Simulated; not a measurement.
Entries from a set of simulations; values are calculated unless marked as measured.

```json
{"subject": "Stack of 1T-SnBr2 under TiSi2P4, upper layer turned by 180° in a perpendicular field", "lattice_ang": [[3.6092, 0.0, 0.0], [-1.8046, 3.1257, -0.0], [0.0, 0.0, 34.9247]], "atoms": [["Br", 0.6667, 0.3333, 0.2577], ["Sn", 1.0, 1.0, 0.3169], ["Br", 0.3333, 0.6667, 0.3763], ["P", 0.3333, 0.6667, 0.4788], ["Si", 0.0, 1.0, 0.5066], ["P", 0.0, 1.0, 0.5709], ["Ti", 0.3333, 0.6667, 0.6105], ["P", 0.0, 1.0, 0.6502], ["Si", 0.0, 1.0, 0.7144], ["P", 0.3333, 0.6667, 0.7423]], "method": "plane-wave DFT, PBE-D4, built-in PAW (and 4 further levels or steps)", "program": "unnamed code", "settings_of_one_run": "cutoff 420 eV, 18×18×1 k-mesh, smearing width 0.02585 eV, 2 layers, stack of 1T-SnBr2 under TiSi2P4, upper layer turned by 180°, PAW set soft 2", "cost": "13 runs, 14 min in all on 4 threads of Intel Xeon Platinum 8488C (Sapphire Rapids), shared host (the runs of this entry)", "notes": "The program’s warnings: xc potential rough in thin density. Semilocal functionals give gaps that are too small, and excitons are not included. The field series itself is without spin-orbit coupling. The outer anions sit over the metal atoms, one of several polytypes of such layers and not the lowest for every compound.", "results": {"gap_without_field": "0.251 eV", "ionisation_energy_upper_face": "5.77 eV", "electron_affinity_upper_face": "5.52 eV", "step_between_the_vacuum_levels": "-0.0718 eV", "equivalent_conductor_thickness_atoms_held": "17.8 Å", "equivalent_conductor_thickness_atoms_relaxed": "18.0 Å", "largest_split_over_2k_that_stays_linear_in_k_at_0p2_v_a": "0.0514 eV Å"}}
```

[Logs are printed without paths, hosts, clocks, repeated set-up lines and the standing remarks that a program may print on its own settings, such as how far it seeks lower states.]

[Hosts, paths, dates, database ids (printed as entryN), source tags and the programs' standing remarks are cut or masked in the printed files.]

[Maps of the electrostatic potential energy from the program leave out the sawtooth potential of an applied field or a dipole correction, so their vacuum need not be flat; planar profiles and work functions include it.]
